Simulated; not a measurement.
```
Work function of Ba(110): what the settings cost and change
1.0
     3.54968   -2.51000    0.00000
     3.54968    2.51000    0.00000
     0.00000    0.00000   39.29806
Ba
7
Direct
  0.00000 0.00000 0.22902
  0.50000 0.50000 0.31935
  0.00000 0.00000 0.40967
  0.50000 0.50000 0.50000
  0.00000 0.00000 0.59033
  0.50000 0.50000 0.68065
  0.00000 0.00000 0.77098
# method: plane-wave DFT, PBE, built-in PAW (and 8 further levels or steps)
# program: unnamed code
# settings of one run: metal Ba, face 110, setting PBE, built-in PAW (420 eV)
# cost: 11 runs, 77 min in all on 2 threads of Arm Neoverse N1, shared host (the runs of this entry)
# notes: The program’s warnings: xc potential rough in thin density. The ladder’s slabs use the tabulated experimental lattice constant (two decimals; a low-temperature value for the alkali metals).
# work function, PBE, built-in PAW (420 eV): 2.440 eV
# work function, LDA, built-in PAW (420 eV): 2.601 eV
# work function, RPBE, built-in PAW (420 eV): 2.340 eV
# work function, r2SCAN, built-in PAW (500 eV): 2.430 eV
# work function, PBE, all layers relaxed: 2.432 eV
# work function, PBE with spin-orbit coupling (420 eV): 2.442 eV
```

[Logs are printed without paths, hosts, clocks, repeated set-up lines and the standing remarks that a program may print on its own settings, such as how far it seeks lower states.]

[Hosts, paths, dates, database ids (printed as entryN), source tags and the programs' standing remarks are cut or masked in the printed files.]

[Maps of the electrostatic potential energy from the program leave out the sawtooth potential of an applied field or a dipole correction, so their vacuum need not be flat; planar profiles and work functions include it.]
